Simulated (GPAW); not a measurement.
# 2H-TaSe2 monolayer: simulated STM images, part 2 of 2

Wanted: filled- and empty-state images of 2H-TaSe2 monolayer, with its work function.

GPAW 26.7.0; GPAW, PAW setups; layer in a repeated cell with vacuum, relaxation of atoms and in-plane cell (the session's first sound run).

So far. Step 2 (Relaxing the atoms): The relaxation lowered the energy of the cell by 0.556 eV (energies extrapolated to zero smearing; the optimiser's log prints free energies). The largest force left on a free atom is 0.018 eV/Å.

## (3) The slab's potential (continued)

Level of this step: GPAW, PAW setups; slab in vacuum (GPAW).

Local density of states summed over the bias window over a1 and a2. Sample bias -0.5 V, constant height 4.0 Å over the top atom.

Ten even steps from '_' (1.35 × 1e-7 arbitrary) to '@' (5.70 × 1e-7 arbitrary):
```
____..::--==****####****==--::..____
__..::--==**####%%####**==--::..____
..::--==**##%%%%%%%%##**==--::..____
::--==**##%%@@@@@@%%##**==--::......
--==**##%%@@@@@@@@%%##**==----::::--
==**##%%@@@@@@@@@@%%##**==----------
++**##%%@@@@@@@@%%##**++====----====
**##%%%%@@@@@@%%%%##**++==========++
**####%%%%%%%%####**++++========++++
****##########****++++++======++++++
++************++++++++++++++++++++++
======================++++++========
--------------========++++========--
::::::::::------======++======------
..........::----====++++====----::..
________..::--====++++++====--::..__
________..----==++++++++==----..____
______..::--==++******++==--::..____
```
Columns: a1 from 0 to 0.944; rows upwards: a2 from 0 to 0.944.

Tip height over the top atom over a1 and a2. Sample bias 0.5 V, constant current at the mean current 4.0 Å over the top atom.

Ten even steps from '0' (3.83 Å) to '9' (4.11 Å):
```
012345677776543210
123566788876653211
235677888877653222
346778999877643222
456789999876544334
567899999876554445
678899998876555555
678899988766555556
778888887766666666
677777776666666666
666776666666666666
556665555666666655
445544555666666555
333334455666665544
222223455666655432
111223455666554322
001224556666554221
001234566766543210
```
Columns: a1 from 0 to 0.944; rows upwards: a2 from 0 to 0.944.

Local density of states summed over the bias window over a1 and a2. Sample bias 0.5 V, constant height 4.0 Å over the top atom.

Values in units of 1e-6 arbitrary, 12 rows by 16 columns, each cell a mean:
```
0.6 0.6 0.7 0.7 0.8 0.8 0.9 0.9 0.9 0.9 0.8 0.8 0.7 0.7 0.6 0.6
0.6 0.7 0.8 0.8 0.9 0.9 1.0 1.0 1.0 0.9 0.8 0.8 0.7 0.7 0.6 0.6
0.7 0.8 0.8 0.9 1.0 1.0 1.0 1.0 1.0 0.9 0.8 0.8 0.7 0.7 0.7 0.7
0.8 0.8 0.9 1.0 1.0 1.0 1.0 1.0 1.0 0.9 0.8 0.8 0.7 0.7 0.7 0.7
0.8 0.9 1.0 1.0 1.0 1.0 1.0 1.0 0.9 0.9 0.8 0.8 0.8 0.8 0.8 0.8
0.9 0.9 1.0 1.0 1.0 1.0 1.0 0.9 0.9 0.8 0.8 0.8 0.8 0.8 0.8 0.8
0.8 0.9 0.9 0.9 0.9 0.9 0.9 0.8 0.8 0.8 0.8 0.8 0.8 0.8 0.8 0.8
0.8 0.8 0.8 0.8 0.8 0.8 0.8 0.8 0.8 0.8 0.8 0.8 0.8 0.8 0.8 0.8
0.7 0.7 0.7 0.7 0.7 0.8 0.8 0.8 0.8 0.8 0.8 0.8 0.8 0.8 0.8 0.8
0.7 0.7 0.7 0.7 0.7 0.7 0.7 0.8 0.8 0.8 0.8 0.8 0.8 0.7 0.7 0.7
0.6 0.6 0.6 0.6 0.7 0.7 0.8 0.8 0.8 0.8 0.8 0.8 0.8 0.7 0.7 0.6
0.6 0.6 0.6 0.7 0.7 0.8 0.8 0.8 0.9 0.8 0.8 0.8 0.7 0.7 0.6 0.6
```
Columns: a1 from 0 to 0.944; rows upwards: a2 from 0 to 0.944.

The potential is flat to 1.3e-5 eV/Å where it is read, so the vacuum is wide enough.

## (4) A changed run

One more run, with changed settings.

run.py

```python
import json
import numpy as np
from ase import Atoms
from gpaw import GPAW, PW

slab = Atoms(
    ['Se', 'Ta', 'Se'],
    positions=[
        [0.00000, 2.00608, 8.00000],
        [0.00000, 0.00000, 9.67415],
        [0.00000, 2.00608, 11.34832]],
    cell=[[3.47462, -0.0, 0.0], [-1.73731, 3.00911, 0.0], [0.0, 0.0, 19.3483]],
    pbc=[True, True, False])

slab.calc = GPAW(mode=PW(400), xc='PBE', kpts={'size': (9, 9, 1), 'gamma': True},
                 occupations={'name': 'fermi-dirac', 'width': 0.05}, nbands='160%',
                 convergence={'density': 1e-05}, maxiter=3,
                 poissonsolver={'dipolelayer': 'xy'},
                 symmetry={'tolerance': 1e-3}, txt='slab.txt')
result = {}
energy = slab.get_potential_energy()
fermi = slab.calc.get_fermi_level()
v = slab.calc.get_electrostatic_potential().mean((0, 1)) - fermi
n = slab.calc.get_pseudo_density().mean((0, 1))
L = slab.cell[2, 2]
z = np.arange(len(v)) * L / len(v)
low, high = slab.positions[:, 2].min(), slab.positions[:, 2].max()
below, above = np.interp([low - 5.8, high + 5.8], z, v)
slopes = [np.interp(x, z, np.gradient(v, z)) for x in (low - 5.8, high + 5.8)]
eps = np.array([[slab.calc.get_eigenvalues(k, s) for k in range(len(slab.calc.get_ibz_k_points()))]
                for s in range(slab.calc.get_number_of_spins())]) - fermi
top, bottom = eps[eps < 0].max(), eps[eps > 0].min()
dipole = slab.get_dipole_moment()[2]
print(f'energy {energy:.4f} eV, Fermi level {fermi:.4f} eV, dipole {dipole:.5f} e A')
print(f'potential 5.8 A off the faces, from the Fermi level: lower {below:.4f} eV, upper {above:.4f} eV')
print(f'slope of the potential there: lower {slopes[0]:.5f}, upper {slopes[1]:.5f} eV/A')
print(f'nearest levels on the mesh: {top:.4f} and {bottom:.4f} eV')
print('magnetic moment', round(slab.get_magnetic_moment(), 3))
result.update(energy=energy, fermi=fermi, dipole=dipole, below=below, above=above, slopes=slopes, edges=[top, bottom],
              z=z.tolist(), v=v.tolist(), n=n.tolist(), positions=slab.positions.tolist(),
              forces=slab.get_forces(apply_constraint=False).tolist(), moments=slab.get_magnetic_moments().tolist())
json.dump(result, open('result.json', 'w'))
```

On the command line:

```
OMP_NUM_THREADS=1 OPENBLAS_NUM_THREADS=1 python run.py
```

Log:

```text
gpaw.KohnShamConvergenceError
```

Wall time 6.2 s (1 thread of AMD EPYC 7B13 (Zen 3), shared host); peak memory 0.19 GiB.

No converged result was reached; the numbers in the log don't describe the system.

The fault put into the input: too few SCF iterations (maxiter = 3).

## (5) Summary of results

| Property | Result |
| --- | --- |
| work function, both faces | 5.39 eV |
| dipole along the normal | 2.8e-4 e Å, near the numerical noise |
| corrugation at -0.5 V | 0.558 Å |
| corrugation at 0.5 V | 0.279 Å |

In words: The corrugation at constant current is largest at -0.5 V, where the tip height varies by 0.56 Å over the cell. Negative sample bias images filled states, positive bias empty ones. The images are of Tersoff-Hamann type: an s-wave tip, no tip-sample forces, heights closer than in a microscope. The small printed dipole stands for a step of -4.8 meV from the lower to the upper face, and the probes find -2.5 meV; values this small are near the numerical noise of both. The cell holds an odd number of electrons, so without spin polarisation it must come out metallic and without a moment, whatever its true state. The layer's cell and atoms come from the relaxation; spin-orbit coupling and temperature are left out.

[Logs are printed without paths, hosts, clocks, repeated set-up lines and the standing remarks that a program may print on its own settings, such as how far it seeks lower states.]

[Hosts, paths, dates, database ids (printed as entryN), source tags and the programs' standing remarks are cut or masked in the printed files.]
